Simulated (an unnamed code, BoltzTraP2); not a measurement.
**Strain and the band edges of KLuS2 (invented, CuAu-ordered zincblende type)**

Aim: how do the band edges of KLuS2 (invented, CuAu-ordered zincblende type) move and split under small strains? The cell was relaxed beforehand at this level; its volume lies 19.2 % under that of the starting entry.

Main program and level: unnamed code; DFT PBEsol, scalar-relativistic, plane waves, PAW.

## 1. Starting point

The structure is tetragonal, space group P-4m2 (No. 115). The conventional cell has a = 4.171 Å, b = 4.171 Å, c = 7.337 Å, α = 90.00°, β = 90.00°, γ = 90.00°. K has 4 S at 3.05 Å nearest. Nearest to Lu lie 4 S at 2.54 Å. S has 2 Lu at 2.54 Å and 2 K at 3.05 Å nearest. Farther neighbours and most contacts between anions are not listed.

Structure file:

```cif
data_structure
_symmetry_space_group_name_H-M 'P-4m2'
_symmetry_Int_Tables_number 115
_cell_length_a 4.1711
_cell_length_b 4.1711
_cell_length_c 7.3366
_cell_angle_alpha 90.000
_cell_angle_beta 90.000
_cell_angle_gamma 90.000
_cell_volume 127.64
loop_
_atom_site_label
_atom_site_type_symbol
_atom_site_symmetry_multiplicity
_atom_site_Wyckoff_symbol
_atom_site_fract_x
_atom_site_fract_y
_atom_site_fract_z
_atom_site_occupancy
K1 K 1 a 0.00000 0.00000 0.00000 1
Lu1 Lu 1 c 0.50000 0.50000 0.50000 1
S1 S 2 g 0.00000 0.50000 0.30342 1
```

## 2. Tighter thresholds

The runs that follow take small differences, which need a base closer to rest than an ordinary relaxation gives.

The input, input.yaml:

```yaml
crystal:
  lattice:
    - [4.1711429891, 0.0, 0.0]
    - [0.0, 4.1711429891, 0.0]
    - [0.0, 0.0, 7.3365618203]
  atoms:
    - { symbol: K, position: [0.0, 0.0, 0.0] }
    - { symbol: Lu, position: [0.5, 0.5, 0.5] }
    - { symbol: S, position: [0.0, 0.5, 0.3034168578] }
    - { symbol: S, position: [0.5, 0.0, 0.6965831422] }
kpoints:
  mp_grid: { grid: [6, 6, 4] }
hamiltonian:
  xc: pbesol
scf:
  occupations: { method: fixed }
output:
  forces: true
  stress: true
  eigenvalues: true
  write_density: true
  write_potential: true
  elf: true
  volumetric_format: npy
relax:
  adjacent_minimum: "off"
  f_tol: 0.001
  max_steps: 60
  cell: { stress_tol: 0.01 }
```

The run is started by

```console
dft run input.yaml --threads 2 --pin off --max-ram 5120MiB --backend cpu --events-out ev --progress --plain --runs-dir out
```

Numbers of over 12 decimals in the logs are rounded to 6 here.

Output:

```text
Engine: dft, x86_64-unknown-linux-gnu
Pseudopotentials: kind: paw
Pseudopotential: K, paw, valence charge 9, recommended cutoff 420 eV (normal), K.paw
Pseudopotential: Lu, paw, valence charge 25, recommended cutoff 420 eV (normal), Lu.paw
Pseudopotential: S, paw, valence charge 6, recommended cutoff 420 eV (normal), S.paw
Functional definition: PBEsol
  exchange = pbesol_x
[...]
F+E_penalty+E_count = -17903.60245651 eV   max|allowed force component| = 8.140e-4 eV/Å   (the final SCF, on the basis selected at the relaxed cell)
  cell:  # Å, volume = 127.6805 Å³
    - [4.168852, 0, 0]
    - [0, 4.168852, 0.0]
    - [0, 0.0, 7.346690]
  atoms:
    - { symbol: K, position: [0, 0, 0] }
    - { symbol: Lu, position: [0.5, 0.5, 0.5] }
    - { symbol: S, position: [0, 0.5, 0.303482] }
    - { symbol: S, position: [0.5, 0, 0.696518] }
[key lines of the parts left out:]
SCF converged after 7 iterations
Free energy (F): -17903.602457 eV
Fermi energy:    3.908526 eV
P = ⅓ Tr σ = -0.0023 GPa (-0.023 kbar)
```

Run time: 21 s. Hardware: 2 threads of Intel Xeon Platinum 8488C (Sapphire Rapids), shared host; peak memory 0.5 GiB; 41 s of CPU time.

The steps of the relaxation:

| step | energy less that of the first step (eV) | largest force component (eV/Å) | pressure (GPa) | volume (Å³) |
| --- | --- | --- | --- | --- |
| 1 | 0.0000 | 0.0044 | 0.01 | 127.64 |
| 2 | 0.0000 | 0.0002 | 0.01 | 127.67 |
| 3 | 0.0000 | 0.0008 | 0.00 | 127.68 |
| 4* | 0.0000 | 0.0008 | 0.00 | 127.68 |

Relaxation steps marked * repeat the geometry before them on a plane-wave basis chosen anew for their cell, so energy and pressure can jump there.

The run keeps the 8 symmetry operations that it works with, so distortions that break them were not tested.

| conventional cell, symmetrised | before | after | change |
| --- | --- | --- | --- |
| a (Å) | 4.171 | 4.169 | -0.1 % |
| b (Å) | 4.171 | 4.169 | -0.1 % |
| c (Å) | 7.337 | 7.347 | +0.1 % |
| volume (Å³/atom) | 31.91 | 31.92 | +0.0 % |

Numbers from this step:

```yaml
free_energy: -17903.6025 eV
pressure: -0.002285 GPa
energy_per_atom: -4475.9006 eV
volume_per_atom: 31.92 Å³
vbm_k: 0, 0, 0
cbm_k: 0, 0, 0
gap_on_the_ground_state_mesh: 2.915 eV
direct_gap_on_the_ground_state_mesh: 2.915 eV
```

The cell grew by 0.0 % in volume.

## 3. Curvature at the band edges

Central differences along 13 directions give the curvature at each extremum. Two step lengths are used, which the caption names.

The input, input.yaml:

```yaml
crystal:
  lattice:
    - [4.1688519007, 0.0, 0.0]
    - [0.0, 4.1688519007, 0.0]
    - [0.0, 0.0, 7.3466902938]
  atoms:
    - { symbol: K, position: [0.0, 0.0, 0.0] }
    - { symbol: Lu, position: [0.5, 0.5, 0.5] }
    - { symbol: S, position: [0.0, 0.5, 0.303482107] }
    - { symbol: S, position: [0.5, 0.0, 0.696517893] }
kpoints:
  mp_grid: { grid: [6, 6, 4] }
hamiltonian:
  xc: pbesol
scf:
  occupations: { method: gaussian, width: 0.01 }
  n_extra_bands: 10
output:
  eigenvalues: true
  eigenstates:
    kpoints:
      - [0.0, 0.0, 0.0]
      - [0.005307947, 0.0, 0.0]
      - [0.0, 0.005307947, 0.0]
      - [0.0, 0.0, 0.009354097]
      - [0.003753285, 0.003753285, 0.0]
      - [0.003753285, -0.003753285, 0.0]
      - [0.003753285, 0.0, 0.006614345]
      - [0.003753285, 0.0, -0.006614345]
      [... 204 more points cut here ...]
checkpoint:
  read: start.run
  write: ck
  compress: false
  write_wavefunctions: false
  write_every: 100000
```

Output:

```text
Warning: checkpoint.read: basis.xc_grid differs: saved 2, current 1 (points along each axis for each point of the dense box; where the key is left out runs that use forces, runs that use the stress, dielectric runs by a finite field, finite-displacement phonons, runs of phonons.displacement_patterns under a GGA or a meta-GGA, phonons by method: dfpt, dielectric runs by the response, runs on support functions, runs on [...]
[...]
--- Band table (eV; the first three rows and the last of 30) ---
  k-point 0: bands = [... 19 lower, 2.6743, 2.6743, 3.9085, 3.9085, 6.8237, 7.7659, 8.0000, 8.8978, ... 6 higher]
  k-point 1: bands = [... 19 lower, 2.6826, 2.6826, 3.8932, 3.8932, 7.0497, 7.9012, 8.0768, 8.9015, ... 6 higher]
  k-point 2: bands = [... 19 lower, 2.6911, 2.6911, 3.8777, 3.8777, 7.3218, 7.8625, 8.4726, 8.8932, ... 6 higher]
  k-point 29: bands = [... 19 lower, 2.6449, 3.3071, 3.3071, 3.3313, 6.9971, 6.9971, 8.3890, 8.9083, ... 6 higher]
[key lines of the parts left out:]
SCF converged after 2 iterations
Free energy (F): -17903.602566 eV
Fermi energy:    5.366115 eV
```

It took 30 s on 2 threads; peak memory 0.73 GiB.

This step gave:

```yaml
free_energy: -17903.6026 eV
gap: 2.915 eV
least_direct_gap_at_the_extrema: 2.915 eV
```

Principal masses from central differences at 0.008 and 0.03 1/Å; none where several bands meet, where no mass tensor could be fitted or where the gap at the point is too small for a parabola. Band extrema:

| band | point | k1 | k2 | k3 | valleys in the zone | degeneracy | E - E_VBM (eV) | direct gap there (eV) | m1 (m_e) | m2 (m_e) | m3 (m_e) | DOS mass of one valley (m_e) | conductivity mass (m_e) | non-parabolicity (1/eV) |
| --- | --- | --- | --- | --- | --- | --- | --- | --- | --- | --- | --- | --- | --- | --- |
| conduction | Γ | 0 | 0 | 0 | 1 | 1 | 2.915 | 2.915 | 0.386 | 0.386 | 0.647 | 0.459 | 0.446 | - |
| conduction | A | -0.5 | -0.5 | -0.5 | 1 | 2 | 3.089 | 3.666 | - | - | - | - | - | - |
| valence | Γ | 0 | 0 | 0 | 1 | 2 | 0 | 2.915 | - | - | - | - | - | - |
| valence | M | -0.5 | -0.5 | 0 | 1 | 1 | -0.2594 | 3.359 | 0.97 | 6.15 | 6.15 | 3.32 | 2.21 | - |

The refined gap is 2.915 eV, within a few meV of the value on the ground-state mesh. Spin–orbit coupling is left out, and with these heavy atoms it can move the edges and change the masses.

## 4. Strained cell: uniform, +0.5 %

Uniform scaling of the cell gives the volume potentials and the stiffness against it.

The cell differs from the one that the last finished run ended in (a 4.169 → 4.190 Å, b 4.169 → 4.190 Å, c 7.347 → 7.383 Å).

The input, input.yaml:

```yaml
crystal:
  lattice:
    - [4.1896961602, 0.0, 0.0]
    - [0.0, 4.1896961602, 0.0]
    - [0.0, 0.0, 7.3834237453]
  atoms:
    - { symbol: K, position: [0.0, 0.0, 0.0] }
    - { symbol: Lu, position: [0.5, 0.5, 0.5] }
    - { symbol: S, position: [0.0, 0.5, 0.303482107] }
    - { symbol: S, position: [0.5, 0.0, 0.696517893] }
kpoints:
  mp_grid: { grid: [4, 4, 4] }
hamiltonian:
  xc: pbesol
scf:
  occupations: { method: gaussian, width: 0.01 }
  n_extra_bands: 8
output:
  forces: true
  stress: true
  eigenvalues: true
  eigenstates: { kpoints: [[0.0, 0.0, 0.0], [0.5, 0.5, 0.5], [0.0, 0.0, 0.0]] }
  write_potential: true
  volumetric_format: npy
relax:
  adjacent_minimum: "off"
  f_tol: 0.002
  max_steps: 30
```

Output:

```text
[...]
k-point 17: bands = [... 19 lower, 2.5316, 3.1932, 3.1932, 3.2371, 6.8834, 6.8834, 8.2443, 8.7322, ... 4 higher]
--- Relaxed structure (4 steps of the walk, 4 accepted, 0 SCFs on fresh bases) ---
  F+E_penalty+E_count = -17903.59760261 eV   max|allowed force component| = 3.524e-4 eV/Å
  atoms:
    - { symbol: K, position: [0, 0.0, 0.0] }
    - { symbol: Lu, position: [0.5, 0.5, 0.5] }
    - { symbol: S, position: [0, 0.5, 0.304878] }
    - { symbol: S, position: [0.5, 0.0, 0.695122] }
[key lines of the parts left out:]
SCF converged after 4 iterations
Free energy (F): -17903.597603 eV
Fermi energy:    5.225998 eV
P = ⅓ Tr σ = -0.4508 GPa (-4.508 kbar)
```

Elapsed: 15 s, on 2 threads; peak memory 0.47 GiB.

Step by step:

| step | energy less that of the first step (eV) | largest force component (eV/Å) |
| --- | --- | --- |
| 1 | 0.0000 | 0.0845 |
| 2 | -0.0007 | 0.0336 |
| 3 | -0.0009 | 0.0004 |
| 4 | -0.0009 | 0.0004 |

The run keeps the 8 symmetry operations that it works with, so distortions that break them were not tested.

The atoms that moved most (Å):

| atom | dx | dy | dz | length |
| --- | --- | --- | --- | --- |
| S4 | 0.000 | 0.000 | -0.010 | 0.010 |
| S3 | 0.000 | 0.000 | 0.010 | 0.010 |

Final coordinates:

```cif
data_structure
_symmetry_space_group_name_H-M 'P 1'
_symmetry_Int_Tables_number 1
_cell_length_a 4.1897
_cell_length_b 4.1897
_cell_length_c 7.3834
_cell_angle_alpha 90.000
_cell_angle_beta 90.000
_cell_angle_gamma 90.000
_cell_volume 129.61
loop_
_atom_site_label
_atom_site_type_symbol
_atom_site_fract_x
_atom_site_fract_y
_atom_site_fract_z
_atom_site_occupancy
K1 K 0.00000 0.00000 0.00000 1
Lu2 Lu 0.50000 0.50000 0.50000 1
S3 S 0.00000 0.50000 0.30488 1
S4 S 0.50000 0.00000 0.69512 1
```

A gap read on the k-mesh alone can miss the band edges.

From the run's Fermi level; bands 1 to 23 are filled. Levels at the listed points:

| k1 | k2 | k3 | band 21 (eV) | band 22 (eV) | band 23 (eV) | band 24 (eV) | band 25 (eV) | band 26 (eV) |
| --- | --- | --- | --- | --- | --- | --- | --- | --- |
| 0 | 0 | 0 | -2.668 | -1.436 | -1.436 | 1.436 | 2.444 | 2.649 |
| 0.5 | 0.5 | 0.5 | -2.033 | -2.033 | -1.989 | 1.657 | 1.657 | 3.018 |
| 0 | 0 | 0 | -2.668 | -1.436 | -1.436 | 1.436 | 2.444 | 2.649 |

The pressure is -0.45 GPa.

## 5. Strained cell: uniform, -0.5 %

The opposite sign, so that central differences cancel the even orders.

The cell differs from the one that the last finished run ended in (a 4.190 → 4.148 Å, b 4.190 → 4.148 Å, c 7.383 → 7.310 Å).

Edit input.yaml of step 4 so:

```diff
@@ -2,5 +2,5 @@
   lattice:
-    - [4.1896961602, 0.0, 0.0]
-    - [0.0, 4.1896961602, 0.0]
-    - [0.0, 0.0, 7.3834237453]
+    - [4.1480076412, 0.0, 0.0]
+    - [0.0, 4.1480076412, 0.0]
+    - [0.0, 0.0, 7.3099568423]
   atoms:
```

Output:

```text
[...]
Crystal: 4 atoms, lattice volume = 125.775 Å³
Basis set: ecut = 420 eV, 2433 PW (Γ), exchange–correlation on 60×60×100 points (8 copies of the dense FFT grid, shifted against one another)
Bands: 31, of which v1, the nominal top of the filled ones, is band 23 counted from 1 (22 counted from 0)
Symmetry: 8 space group operations
[...]
k-point 17: bands = [... 19 lower, 2.7633, 3.4264, 3.4264, 3.4310, 7.1147, 7.1147, 8.5380, 9.0901, ... 4 higher]
--- Relaxed structure (4 steps of the walk, 4 accepted, 0 SCFs on fresh bases) ---
  F+E_penalty+E_count = -17903.59745703 eV   max|allowed force component| = 2.570e-4 eV/Å
  atoms:
    - { symbol: K, position: [0, 0.0, 0.0] }
    - { symbol: Lu, position: [0.5, 0.5, 0.500000] }
    - { symbol: S, position: [0, 0.5, 0.302096] }
    - { symbol: S, position: [0.5, 0.0, 0.697904] }
[key lines of the parts left out:]
SCF converged after 4 iterations
Free energy (F): -17903.597457 eV
Fermi energy:    5.511442 eV
P = ⅓ Tr σ = 0.4888 GPa (4.888 kbar)
```

Wall time 17 s (2 threads); peak memory 0.47 GiB; 32 s of CPU time.

Step by step:

| step | energy less that of the first step (eV) | largest force component (eV/Å) |
| --- | --- | --- |
| 1 | 0.0000 | 0.0894 |
| 2 | -0.0008 | 0.0344 |
| 3 | -0.0009 | 0.0002 |
| 4 | -0.0009 | 0.0003 |

Forces are held to the 8 operations that the run works with; a distortion that breaks them can't arise in this run.

The atoms that moved most (Å):

| atom | dx | dy | dz | length |
| --- | --- | --- | --- | --- |
| S3 | 0.000 | 0.000 | -0.010 | 0.010 |
| S4 | 0.000 | 0.000 | 0.010 | 0.010 |

The relaxed structure:

```
K Lu S
1.0
     4.14801    0.00000    0.00000
     0.00000    4.14801    0.00000
     0.00000    0.00000    7.30996
K Lu S
1 1 2
Cartesian
  0.0000 0.0000 0.0000
  2.0740 2.0740 3.6550
  0.0000 2.0740 2.2083
  2.0740 0.0000 5.1016
```

From the run's Fermi level; bands 1 to 23 are filled. Levels at the listed points:

| k1 | k2 | k3 | band 21 (eV) | band 22 (eV) | band 23 (eV) | band 24 (eV) | band 25 (eV) | band 26 (eV) |
| --- | --- | --- | --- | --- | --- | --- | --- | --- |
| 0 | 0 | 0 | -2.715 | -1.478 | -1.478 | 1.478 | 2.354 | 2.617 |
| 0.5 | 0.5 | 0.5 | -2.085 | -2.085 | -2.08 | 1.603 | 1.603 | 3.027 |
| 0 | 0 | 0 | -2.715 | -1.478 | -1.478 | 1.478 | 2.354 | 2.617 |

The pressure is 0.49 GPa.

## 6. Strained cell: along x, +0.5 %

A stretch along x gives the potentials and stresses for that axis.

The cell differs from the one that the last finished run ended in (a 4.148 → 4.190 Å, b 4.148 → 4.169 Å, c 7.310 → 7.347 Å).

Edit input.yaml of step 5 so:

```diff
@@ -2,5 +2,5 @@
   lattice:
-    - [4.1480076412, 0.0, 0.0]
-    - [0.0, 4.1480076412, 0.0]
-    - [0.0, 0.0, 7.3099568423]
+    - [4.1896961602, 0.0, 0.0]
+    - [0.0, 4.1688519007, 0.0]
+    - [0.0, 0.0, 7.3466902938]
   atoms:
```

Output:

```text
[...]
Crystal: 4 atoms, lattice volume = 128.319 Å³
Basis set: ecut = 420 eV, 2475 PW (Γ), exchange–correlation on 60×60×100 points (8 copies of the dense FFT grid, shifted against one another)
Bands: 31, of which v1, the nominal top of the filled ones, is band 23 counted from 1 (22 counted from 0)
Symmetry: 4 space group operations
[...]
k-point 26: bands = [... 19 lower, 2.6038, 3.2623, 3.2789, 3.3015, 6.9506, 6.9629, 8.3334, 8.8376, ... 4 higher]
--- Relaxed structure (5 steps of the walk, 5 accepted, 0 SCFs on fresh bases) ---
  F+E_penalty+E_count = -17903.59987950 eV   max|allowed force component| = 3.645e-4 eV/Å
  atoms:
    - { symbol: K, position: [0, 0, -0.00033547] }
    - { symbol: Lu, position: [0.500000, 0.5, 0.499603] }
    - { symbol: S, position: [0, 0.5, 0.304322] }
    - { symbol: S, position: [0.500000, 0, 0.696410] }
[key lines of the parts left out:]
SCF converged after 4 iterations
Free energy (F): -17903.599880 eV
Fermi energy:    5.324296 eV
P = ⅓ Tr σ = -0.1438 GPa (-1.438 kbar)
```

Run time: 26 s. Hardware: 2 threads; peak memory 0.49 GiB; 50 s of CPU time.

Relaxation path:

| step | energy less that of the first step (eV) | largest force component (eV/Å) |
| --- | --- | --- |
| 1 | 0.0000 | 0.0671 |
| 2 | -0.0002 | 0.0479 |
| 3 | -0.0003 | 0.0022 |
| 4 | -0.0003 | 0.0022 |
| 5 | -0.0003 | 0.0004 |

The run keeps the 4 symmetry operations that it works with, so distortions that break them were not tested.

Final coordinates:

```
K Lu S
1.0
     4.18970    0.00000    0.00000
     0.00000    4.16885    0.00000
     0.00000    0.00000    7.34669
K Lu S
1 1 2
Direct
  0.00000 0.00000 0.99966
  0.50000 0.50000 0.49960
  0.00000 0.50000 0.30432
  0.50000 0.00000 0.69641
```

From the run's Fermi level; bands 1 to 23 are filled. Levels at the listed points:

| k1 | k2 | k3 | band 21 (eV) | band 22 (eV) | band 23 (eV) | band 24 (eV) | band 25 (eV) | band 26 (eV) |
| --- | --- | --- | --- | --- | --- | --- | --- | --- |
| 0 | 0 | 0 | -2.685 | -1.476 | -1.444 | 1.444 | 2.411 | 2.641 |
| 0.5 | 0.5 | 0.5 | -2.062 | -2.045 | -2.023 | 1.626 | 1.639 | 3.009 |
| 0 | 0 | 0 | -2.685 | -1.476 | -1.444 | 1.444 | 2.411 | 2.641 |

First to last step the energy falls by 0.000 eV; the largest move, 0.006 Å, is that of S3.

## 7. Strained cell: along x, -0.5 %

The same strain reversed: the difference of the two runs gives the linear term.

The cell differs from the one that the last finished run ended in (a 4.190 → 4.148 Å).

Edit input.yaml of step 6 so:

```diff
@@ -2,3 +2,3 @@
   lattice:
-    - [4.1896961602, 0.0, 0.0]
+    - [4.1480076412, 0.0, 0.0]
     - [0.0, 4.1688519007, 0.0]
```

Output:

```text
[...]
Crystal: 4 atoms, lattice volume = 127.042 Å³
Basis set: ecut = 420 eV, 2465 PW (Γ), exchange–correlation on 60×60×100 points (8 copies of the dense FFT grid, shifted against one another)
Bands: 31, of which v1, the nominal top of the filled ones, is band 23 counted from 1 (22 counted from 0)
Symmetry: 4 space group operations
[...]
k-point 26: bands = [... 19 lower, 2.6889, 3.3376, 3.3544, 3.3641, 7.0332, 7.0453, 8.4453, 8.9840, ... 4 higher]
--- Relaxed structure (5 steps of the walk, 5 accepted, 0 SCFs on fresh bases) ---
  F+E_penalty+E_count = -17903.59982618 eV   max|allowed force component| = 4.293e-5 eV/Å
  atoms:
    - { symbol: K, position: [0.0, 0.0, 0.000338133] }
    - { symbol: Lu, position: [0.5, 0.5, 0.500396] }
    - { symbol: S, position: [0.0, 0.5, 0.302621] }
    - { symbol: S, position: [0.5, 0.0, 0.696645] }
[key lines of the parts left out:]
SCF converged after 3 iterations
Free energy (F): -17903.599826 eV
Fermi energy:    5.426726 eV
P = ⅓ Tr σ = 0.1494 GPa (1.494 kbar)
```

The job ended after 25 s (2 threads; peak memory 0.47 GiB; 49 s of CPU time).

Relaxation path:

| step | energy less that of the first step (eV) | largest force component (eV/Å) |
| --- | --- | --- |
| 1 | 0.0000 | 0.0710 |
| 2 | -0.0002 | 0.0456 |
| 3 | -0.0003 | 0.0020 |
| 4 | -0.0003 | 0.0021 |
| 5 | -0.0003 | 0.0000 |

Forces are held to the 4 operations that the run works with; a distortion that breaks them can't arise in this run.

The relaxed structure:

```
K Lu S
1.0
     4.14801    0.00000    0.00000
     0.00000    4.16885    0.00000
     0.00000    0.00000    7.34669
K Lu S
1 1 2
Direct
  0.00000 0.00000 0.00034
  0.50000 0.50000 0.50040
  0.00000 0.50000 0.30262
  0.50000 0.00000 0.69665
```

From the run's Fermi level; bands 1 to 23 are filled. Levels at the listed points:

| k1 | k2 | k3 | band 21 (eV) | band 22 (eV) | band 23 (eV) | band 24 (eV) | band 25 (eV) | band 26 (eV) |
| --- | --- | --- | --- | --- | --- | --- | --- | --- |
| 0 | 0 | 0 | -2.697 | -1.487 | -1.454 | 1.454 | 2.371 | 2.61 |
| 0.5 | 0.5 | 0.5 | -2.089 | -2.072 | -2.063 | 1.607 | 1.619 | 3.019 |
| 0 | 0 | 0 | -2.697 | -1.487 | -1.454 | 1.454 | 2.371 | 2.61 |

[end of part 1 of 2]

[Launcher and loader lines and one remark on files are left out of these logs.]

[Logs are printed without paths, hosts, clocks, repeated set-up lines and the standing remarks that a program may print on its own settings, such as how far it seeks lower states.]

[Hosts, paths, dates, database ids (printed as entryN), source tags and the programs' standing remarks are cut or masked in the printed files.]
